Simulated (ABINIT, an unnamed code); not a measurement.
## Tl2Se (Fm-3m): zone-centre phonons

Aim: the zone-centre modes of Tl2Se (Fm-3m).

Main program and level: ABINIT 10.8.3; DFT PBE, scalar-relativistic, plane waves, SG15 norm-conserving pseudopotentials.

The structure was built from a prototype and need not be the compound's stable phase.

**1. Set-up**

The structure is cubic, space group Fm-3m (No. 225). The conventional cell has a = 7.567 Å, b = 7.567 Å, c = 7.567 Å, α = 90.00°, β = 90.00°, γ = 90.00°. Nearest to Se lie 8 Tl at 3.28 Å. Nearest to Tl lie 4 Se at 3.28 Å. Farther neighbours and most contacts between anions are not listed.

As a file:

```cif
data_structure
_symmetry_space_group_name_H-M 'P 1'
_symmetry_Int_Tables_number 1
_cell_length_a 5.3506
_cell_length_b 5.3506
_cell_length_c 5.3506
_cell_angle_alpha 60.000
_cell_angle_beta 60.000
_cell_angle_gamma 60.000
_cell_volume 108.32
loop_
_atom_site_label
_atom_site_type_symbol
_atom_site_fract_x
_atom_site_fract_y
_atom_site_fract_z
_atom_site_occupancy
Se1 Se 0.00000 0.00000 0.00000 1
Tl2 Tl 0.25000 0.25000 0.25000 1
Tl3 Tl 0.75000 0.75000 0.75000 1
```

**2. Relaxing the cell and atoms**

The harmonic expansion needs vanishing forces, and a free crystal bears no stress, so cell and atoms are brought to rest. Stress is more sensitive to the basis than forces are: the last 3 Ha under the cutoff are smoothed with ecutsm, and the cutoff is raised above that of the later runs.

The starting cell comes from a relaxation made beforehand in the unnamed code (PBE, PseudoDojo NC).

Input file relax.abi:

```
# relaxation
ionmov 2
optcell 2
dilatmx 1.08
ntime 40
tolmxf 1.0d-05
tolvrs 1.0d-14
prtwf 0
prtden 0
chksymtnons 0

# basis, mesh and filling
ecut 38.0
ecutsm 3.0
ngkpt 8 8 8
nshiftk 1
shiftk 0.0 0.0 0.0
istwfk *1
occopt 7
tsmear 0.001
nband 24
nstep 100
diemac 9.0
prtebands 0
prtgsr 0
useylm 1

# cell and atoms
acell 3*1.0 Angstrom
rprim 
    0.0 3.783469703 3.783469703
    3.783469703 0.0 3.783469703
    3.783469703 3.783469703 0.0
ntypat 2
znucl 34 81
natom 3
typat 1 2 2
xred 
    0.0 0.0 0.0
    0.25 0.25 0.25
    0.75 0.75 0.75
pp_dirpath "./pseudo"
pseudos "Se.upf, Tl.upf"
```

Command:

```sh
OMP_NUM_THREADS=1 mpirun -n 4 abinit relax.abi > relax.log
```

Numbers of over 12 decimals in the logs are rounded to 6 here.

relax.abo, the main output file:

```text
[banners, grids, parts of the stress and lines that vanish by symmetry left out]
- input  file    -> relax.abi
- output file    -> relax.abo
- root for input  files -> relaxi
[...]
Symmetries : space group Fm -3 m (#225); Bravais cF (face-center cubic)
[...]
mpw =       10369          nfft =      262144          nkpt =          29
[...]
== DATASET  1 ==================================================================
[...]
cutoff_energies: {ecut:  38.0, pawecutdg:  -1.0, }
[...]
ETOT  1  -105.27881583360    -1.053E+02 7.218E-02 7.511E+02
 ETOT  2  -105.38197087435    -1.032E-01 1.874E-03 4.072E+02
 ETOT  3  -105.41004581854    -2.807E-02 6.004E-04 5.125E+00
 ETOT  4  -105.41027339834    -2.276E-04 5.929E-04 2.608E-01
 ETOT  5  -105.41028032790    -6.930E-06 4.544E-05 1.206E-01
[...]
At SCF step   13       vres2   =  3.78E-16 < tolvrs=  1.00E-14 =>converged.
[...]
sigma(1 1)= -8.71517718E-07  sigma(3 2)=  0.00000000E+00
  sigma(2 2)= -8.71517718E-07  sigma(3 1)=  0.00000000E+00
  sigma(3 3)= -8.71517718E-07  sigma(2 1)=  0.00000000E+00
[...]
convergence: {deltae:  8.100E-13, res2:  3.782E-16, residm:  5.073E-06, diffor: null, }
etotal    :  -1.05410284E+02
[...]
ETOT  1  -105.41028381700    -1.054E+02 3.095E-06 1.350E-03
[...]
At SCF step    9       vres2   =  6.44E-15 < tolvrs=  1.00E-14 =>converged.
[...]
sigma(1 1)= -8.13799663E-07  sigma(3 2)=  0.00000000E+00
  sigma(2 2)= -8.13799663E-07  sigma(3 1)=  0.00000000E+00
  sigma(3 3)= -8.13799663E-07  sigma(2 1)=  0.00000000E+00
[...]
convergence: {deltae:  4.547E-13, res2:  6.438E-15, residm:  1.156E-06, diffor: null, }
etotal    :  -1.05410284E+02
[...]
ETOT  1  -105.41027124706    -1.054E+02 7.773E-07 2.692E-01
[...]
ETOT 10  -105.41028421166    -1.111E-11 5.279E-08 1.721E-14
 ETOT 11  -105.41028421165     1.521E-11 9.338E-09 1.556E-16
 At SCF step   11       vres2   =  1.56E-16 < tolvrs=  1.00E-14 =>converged.
[...]
sigma(1 1)= -1.42143603E-09  sigma(3 2)=  0.00000000E+00
  sigma(2 2)= -1.42143603E-09  sigma(3 1)=  0.00000000E+00
  sigma(3 3)= -1.42143602E-09  sigma(2 1)=  0.00000000E+00
[...]
convergence: {deltae:  1.521E-11, res2:  1.556E-16, residm:  9.338E-09, diffor: null, }
etotal    :  -1.05410284E+02
[...]
At Broyd/MD step   3, gradients are converged :
[...]
sigma(1 1)= -1.42143603E-09  sigma(3 2)=  0.00000000E+00
  sigma(2 2)= -1.42143603E-09  sigma(3 1)=  0.00000000E+00
  sigma(3 3)= -1.42143602E-09  sigma(2 1)=  0.00000000E+00
[...]
- sigma(1 1)= -4.18200917E-05  sigma(3 2)=  0.00000000E+00
- sigma(2 2)= -4.18200918E-05  sigma(3 1)=  0.00000000E+00
- sigma(3 3)= -4.18200917E-05  sigma(2 1)=  0.00000000E+00
[...]
fcart     -0.0000000000E+00 -0.0000000000E+00 -0.0000000000E+00
           strten     -1.4214360262E-09 -1.4214360279E-09 -1.4214360244E-09
================================================================================

[key lines of the parts left out:]
pressure_GPa:   4.1820E-05
Total energy (etotal) [Ha]= -1.05410284211650E+02
```

Elapsed: 3.2 min, on 4 MPI ranks of Arm Neoverse V2, shared host; 13 min of CPU time.

Little changed from the start: no atom moved by 0.005 Å and no cell edge by 0.1 %.

This step gave:

```yaml
volume_per_atom: 36.15 Å³
pressure: 4.18e-5 GPa
gap_on_the_k_mesh: 0.1472 eV
```

**3. Ground state**

The response is built on these wavefunctions, so the potential is converged far more tightly than an energy would need. Occupations are smeared.

Input file gs.abi:

```
# ground state
tolvrs 1.0d-16
prtden 1
prtwf 1

# basis, mesh and filling
ecut 30.0
ngkpt 8 8 8
nshiftk 1
shiftk 0.0 0.0 0.0
istwfk *1
occopt 7
tsmear 0.001
nband 24
nstep 100
diemac 9.0
prtebands 0
prtgsr 0
useylm 1

# cell and atoms
acell 3*1.0 Angstrom
rprim 
    0.0 3.784965021 3.784965021
    3.784965021 0.0 3.784965021
    3.784965021 3.784965021 0.0
ntypat 2
znucl 34 81
natom 3
typat 1 2 2
xred 
    0.0 0.0 0.0
    0.25 0.25 0.25
    0.75 0.75 0.75
pp_dirpath "./pseudo"
pseudos "Se.upf, Tl.upf"
```

Command:

```sh
OMP_NUM_THREADS=1 mpirun -n 4 abinit gs.abi > gs.log
```

gs.abo, the main output file:

```text
[banners, grids, parts of the stress and lines that vanish by symmetry left out]
- input  file    -> gs.abi
- output file    -> gs.abo
- root for input  files -> gsi
[...]
Symmetries : space group Fm -3 m (#225); Bravais cF (face-center cubic)
[...]
mpw =        5777          nfft =      125000          nkpt =          29
[...]
== DATASET  1 ==================================================================
[...]
cutoff_energies: {ecut:  30.0, pawecutdg:  -1.0, }
[...]
ETOT  1  -105.29565440660    -1.053E+02 7.331E-02 3.534E+02
 ETOT  2  -105.38356135535    -8.791E-02 2.040E-03 1.848E+02
 ETOT  3  -105.41002266734    -2.646E-02 4.913E-04 2.413E+00
 ETOT  4  -105.41027077255    -2.481E-04 1.208E-04 1.353E-01
 ETOT  5  -105.41028123305    -1.046E-05 4.707E-05 3.081E-02
[...]
ETOT 13  -105.41028320583     2.700E-12 1.779E-05 1.492E-16
 ETOT 14  -105.41028320583    -2.800E-12 4.523E-05 2.396E-18
 At SCF step   14       vres2   =  2.40E-18 < tolvrs=  1.00E-16 =>converged.
[...]
sigma(1 1)= -6.18532990E-09  sigma(3 2)=  0.00000000E+00
  sigma(2 2)= -6.18532990E-09  sigma(3 1)=  0.00000000E+00
  sigma(3 3)= -6.18532991E-09  sigma(2 1)=  0.00000000E+00
[...]
convergence: {deltae: -2.800E-12, res2:  2.396E-18, residm:  4.523E-05, diffor: null, }
etotal    :  -1.05410283E+02
[...]
sigma(1 1)= -6.18532990E-09  sigma(3 2)=  0.00000000E+00
  sigma(2 2)= -6.18532990E-09  sigma(3 1)=  0.00000000E+00
  sigma(3 3)= -6.18532991E-09  sigma(2 1)=  0.00000000E+00
[...]
- sigma(1 1)= -1.81978689E-04  sigma(3 2)=  0.00000000E+00
- sigma(2 2)= -1.81978689E-04  sigma(3 1)=  0.00000000E+00
- sigma(3 3)= -1.81978689E-04  sigma(2 1)=  0.00000000E+00
[...]
fcart     -0.0000000000E+00 -0.0000000000E+00 -0.0000000000E+00
           strten     -6.1853299045E-09 -6.1853299028E-09 -6.1853299080E-09
================================================================================

[key lines of the parts left out:]
pressure_GPa:   1.8198E-04
```

It took 52 s on 4 MPI ranks.

Read from the output:

```
pressure : 1.82e-4 GPa
```

The cell stands at 1.8e-4 GPa, close enough for phonons.

**4. Zone-centre response**

At q = 0 one unit cell holds all displacements. The response is solved for single atoms along the cell's directions, and symmetry skips those that follow from others. The crystal is treated as a metal, which screens a static field, so no field response is asked.

Input file dfpt_gamma.abi:

```

# common to the responses
getwfk_filepath "gso_WFK"
kptopt 2
nqpt 1
qpt 0.0 0.0 0.0
asr 0
chneut 0

# displacements
rfphon 1
rfatpol 1 3
rfdir 1 1 1
tolvrs 1.0d-10
prtwf 0

# basis, mesh and filling
ecut 30.0
ngkpt 8 8 8
nshiftk 1
shiftk 0.0 0.0 0.0
istwfk *1
occopt 7
tsmear 0.001
nband 24
nstep 100
diemac 9.0
prtebands 0
prtgsr 0
useylm 1

# cell and atoms
acell 3*1.0 Angstrom
rprim 
    0.0 3.784965021 3.784965021
    3.784965021 0.0 3.784965021
    3.784965021 3.784965021 0.0
ntypat 2
znucl 34 81
natom 3
typat 1 2 2
xred 
    0.0 0.0 0.0
    0.25 0.25 0.25
    0.75 0.75 0.75
pp_dirpath "./pseudo"
pseudos "Se.upf, Tl.upf"
```

Command:

```sh
OMP_NUM_THREADS=1 mpirun -n 4 abinit dfpt_gamma.abi > dfpt_gamma.log
```

dfpt_gamma.abo, the main output file:

```text
[banners, grids, parts of the stress and lines that vanish by symmetry left out]
- input  file    -> dfpt_gamma.abi
- output file    -> dfpt_gamma.abo
- root for input  files -> dfpt_gammai
- root for output files -> dfpt_gammao

 Symmetries : space group Fm -3 m (#225); Bravais cF (face-center cubic)
================================================================================
 Values of the parameters that define the memory need of the present run (RF).
     intxc =       0      iscf =       7    lmnmax =      32     lnmax =       8
     mgfft =      50  mpssoang =       4    mqgrid =    3001     natom =       3
  nloc_mem =       1    nspden =       1   nspinor =       1    nsppol =       1
      nsym =      48    n1xccc =       0    ntypat =       2    occopt =       7
   xclevel =       2
-    mband =          24        mffmem =           1         mkmem =          65
-   mkqmem =          65        mk1mem =          65           mpw =        5777
      nfft =      125000          nkpt =         260
- my_mband =          24
================================================================================
================================================================================

--------------------------------------------------------------------------------
------------- Echo of variables that govern the present computation ------------
--------------------------------------------------------------------------------
-
- outvars: echo of selected default values
-   iomode0 =  0 , fftalg0 =312 , wfoptalg0 =  0
-
- outvars: echo of global parameters not present in the input file
-  max_nthreads =    1
-
 -outvars: echo values of preprocessed input variables
 [... echo left out ...]
================================================================================

 chkinp: Checking input parameters for consistency.

[...]
== DATASET  1 ==================================================================
-   mpi_nproc: 4, omp_nthreads: 1 (-1 if OMP is not activated)

--- !DatasetInfo
iteration_state: {dtset: 1, }
dimensions: {natom: 3, nkpt: 260, mband: 24, nsppol: 1, nspinor: 1, nspden: 1, mpw: 5777, }
cutoff_energies: {ecut:  30.0, pawecutdg:  -1.0, }
electrons: {nelect:   3.20000000E+01, charge:   0.00000000E+00, occopt:   7.00000000E+00, tsmear:   1.00000000E-03, }
meta: {optdriver: 1, rfphon: 1, }
...

 mkfilename: getwfk from: gso_WFK

 Real(R)+Recip(G) space primitive vectors, cartesian coordinates (Bohr,Bohr^-1):
 R(1)=  0.0000000  7.1525473  7.1525473  G(1)= -0.0699052  0.0699052  0.0699052
 R(2)=  7.1525473  0.0000000  7.1525473  G(2)=  0.0699052 -0.0699052  0.0699052
 R(3)=  7.1525473  7.1525473  0.0000000  G(3)=  0.0699052  0.0699052 -0.0699052
 Unit cell volume ucvol=  7.3183337E+02 bohr^3
 Angles (23,13,12)=  6.00000000E+01  6.00000000E+01  6.00000000E+01 degrees
 setup1 : take into account q-point for computing boxcut.

 getcut: wavevector=  0.0000  0.0000  0.0000  ngfft=  50  50  50
         ecut(hartree)=     30.000   => boxcut(ratio)=   2.00559

--- Pseudopotential description ------------------------------------------------
- pspini: atom type   1  psp file is ./pseudo/Se.upf

- pspini: atom type   2  psp file is ./pseudo/Tl.upf

   4.26661031E+03                                ecore*ucvol(ha*bohr**3)
--------------------------------------------------------------------------------

 ==>  initialize data related to q vector <==

 The list of irreducible perturbations for this q vector is:
    1)    idir= 1    ipert=   1
    2)    idir= 1    ipert=   2

[...]
The perturbation idir=   2  ipert=   1 is
 symmetric of a previously calculated perturbation.
 So, its SCF calculation is not needed.

 The perturbation idir=   3  ipert=   1 is
 symmetric of a previously calculated perturbation.
 So, its SCF calculation is not needed.

 The perturbation idir=   2  ipert=   2 is
 symmetric of a previously calculated perturbation.
 So, its SCF calculation is not needed.

 The perturbation idir=   3  ipert=   2 is
 symmetric of a previously calculated perturbation.
 So, its SCF calculation is not needed.

 The perturbation idir=   1  ipert=   3 is
 symmetric of a previously calculated perturbation.
 So, its SCF calculation is not needed.

 The perturbation idir=   2  ipert=   3 is
 symmetric of a previously calculated perturbation.
 So, its SCF calculation is not needed.

 The perturbation idir=   3  ipert=   3 is
 symmetric of a previously calculated perturbation.
 So, its SCF calculation is not needed.

--------------------------------------------------------------------------------
 Perturbation wavevector (in red.coord.)   0.000000  0.000000  0.000000
 Perturbation : displacement of atom   1   along direction   1
 Found     4 symmetries that leave the perturbation invariant.

[...]
dfpt_looppert : total number of electrons, from k and k+q
  fully or partially occupied states are    3.200000E+01 and    3.200000E+01.
 Initialisation of the first-order wave-functions :
  ireadwf=   0

--- !BeginCycle
iteration_state: {dtset: 1, }
solver: {iscf: 7, nstep: 100, nline: 4, wfoptalg: 0, }
tolerances: {tolvrs: 1.00E-10, }
...

     iter   2DEtotal(Ha)        deltaE(Ha) residm    vres2
-ETOT  1   2.346878     -5.005E+02 2.208E+00 2.453E+03
 ETOT  2   1.538426     -8.085E-01 1.660E-03 3.986E+01
 ETOT  3   1.529163     -9.262E-03 8.063E-05 1.837E+01
 ETOT  4   1.525362     -3.802E-03 3.191E-06 3.846E+00
 ETOT  5   1.524168     -1.194E-03 1.096E-06 2.974E-01
[...]
At SCF step   13       vres2   =  1.81E-12 < tolvrs=  1.00E-10 =>converged.
[...]
Mean square residual over all n,k,spin=   39.499E-19; max=  28.096E-18

 Thirteen components of 2nd-order total energy (hartree) are
 1,2,3: 0th-order hamiltonian combined with 1st-order wavefunctions
     kin0=   4.33791745E+02 eigvalue=   1.94259416E+01  local=  -3.87333890E+02
 4,5,6: 1st-order hamiltonian combined with 1st and 0th-order wfs
 loc psp =  -2.93233938E+02  Hartree=   1.50731971E+02     xc=  -5.37606349E+01
 note that "loc psp" includes a xc core correction that could be resolved
 7,8,9: eventually, occupation + non-local contributions
    edocc=   2.99518701E+01     enl0=   3.08489417E+02   enl1=  -7.09358901E+02
 1-9 gives the relaxation energy (to be shifted if some occ is /=2.0)
   erelax=  -5.01296420E+02
 10,11,12 Non-relaxation  contributions : frozen-wavefunctions and Ewald
 fr.local=   5.19998140E+01 fr.nonlo=   3.59461483E+02  Ewald=   9.13592383E+01
 13,14 Frozen wf xc core corrections (1) and (2)
 frxc 1  =   0.00000000E+00  frxc 2 =   0.00000000E+00
 Resulting in :
 2DEtotal=    0.1524115447E+01 Ha. Also 2DEtotal=    0.414732941188E+02 eV
    (2DErelax=   -5.0129641971E+02 Ha. 2DEnonrelax=    5.0282053515E+02 Ha)
    (  non-var. 2DEtotal :    1.5241154534E+00 Ha)

[...]
Perturbation wavevector (in red.coord.)   0.000000  0.000000  0.000000
 Perturbation : displacement of atom   2   along direction   1
 Found     2 symmetries that leave the perturbation invariant.

--------------------------------------------------------------------------------

--------------------------------------------------------------------------------

 dfpt_looppert : total number of electrons, from k and k+q
  fully or partially occupied states are    3.200000E+01 and    3.200000E+01.
 Initialisation of the first-order wave-functions :
  ireadwf=   0

--- !BeginCycle
iteration_state: {dtset: 1, }
solver: {iscf: 7, nstep: 100, nline: 4, wfoptalg: 0, }
tolerances: {tolvrs: 1.00E-10, }
...

     iter   2DEtotal(Ha)        deltaE(Ha) residm    vres2
-ETOT  1   2.030935     -1.073E+04 4.978E+00 2.965E+02
[...]
ETOT 12   1.469874      4.729E-11 1.262E-15 1.137E-10
 ETOT 13   1.469874     -6.730E-11 4.476E-17 1.965E-11

 At SCF step   13       vres2   =  1.97E-11 < tolvrs=  1.00E-10 =>converged.
[...]
Mean square residual over all n,k,spin=   21.454E-19; max=  44.755E-18

 Thirteen components of 2nd-order total energy (hartree) are
 1,2,3: 0th-order hamiltonian combined with 1st-order wavefunctions
     kin0=   1.32474121E+04 eigvalue=   1.24427988E+03  local=  -4.65455927E+03
 4,5,6: 1st-order hamiltonian combined with 1st and 0th-order wfs
 loc psp =  -2.92709244E+03  Hartree=   1.35072898E+03     xc=  -3.68057948E+02
 note that "loc psp" includes a xc core correction that could be resolved
 7,8,9: eventually, occupation + non-local contributions
    edocc=   2.73681341E+01     enl0=  -1.14181670E+02   enl1=  -1.85388881E+04
 1-9 gives the relaxation energy (to be shifted if some occ is /=2.0)
   erelax=  -1.07329902E+04
 10,11,12 Non-relaxation  contributions : frozen-wavefunctions and Ewald
 fr.local=   1.32427019E+03 fr.nonlo=   9.26553780E+03  Ewald=   1.44652127E+02
 13,14 Frozen wf xc core corrections (1) and (2)
 frxc 1  =   0.00000000E+00  frxc 2 =   0.00000000E+00
 Resulting in :
 2DEtotal=    0.1469873759E+01 Ha. Also 2DEtotal=    0.399973025898E+02 eV
    (2DErelax=   -1.0732990245E+04 Ha. 2DEnonrelax=    1.0734460119E+04 Ha)
    (  non-var. 2DEtotal :    1.4698730353E+00 Ha)

[...]
---- first-order wavefunction calculations are completed ----

 ==> Compute Derivative Database <==

 [... matrices left out ...]
  Phonon wavevector (reduced coordinates) :  0.00000  0.00000  0.00000
 Phonon energies in Hartree :
  -1.532570E-05 -1.532570E-05 -1.532570E-05  2.404566E-04  2.404566E-04
   2.404566E-04  3.507913E-04  3.507913E-04  3.507913E-04
 Phonon frequencies in cm-1    :
- -3.363601E+00 -3.363601E+00 -3.363601E+00  5.277411E+01  5.277411E+01
-  5.277411E+01  7.698978E+01  7.698978E+01  7.698978E+01

== END DATASET(S) ==============================================================
================================================================================

 -outvars: echo values of variables after computation
            acell      1.8897261259E+00  1.8897261259E+00  1.8897261259E+00 Bohr
           etotal      1.4698737590E+00
            fcart      0.0000000000E+00  0.0000000000E+00  0.0000000000E+00
           strten      0.0000000000E+00  0.0000000000E+00  0.0000000000E+00
================================================================================
```

The job ended after 6.4 min (4 MPI ranks).

Read from the output:

```
largest acoustic frequency at the zone centre before the sum rule : -3.36 cm⁻¹
highest optical zone-centre mode (no LO-TO term)                  : 76.99 cm⁻¹
lowest optical zone-centre mode                                   : 52.77 cm⁻¹
```

The acoustic modes at Γ come out as far as 3.4 cm⁻¹ from zero, where they should vanish, a small numerical error.

(Part 1 of 2 ends here.)

[Host names and launcher messages were left out of these logs when they were recorded.]

[Logs are printed without paths, hosts, clocks, repeated set-up lines and the standing remarks that a program may print on its own settings, such as how far it seeks lower states.]

[Hosts, paths, dates, database ids (printed as entryN), source tags and the programs' standing remarks are cut or masked in the printed files.]
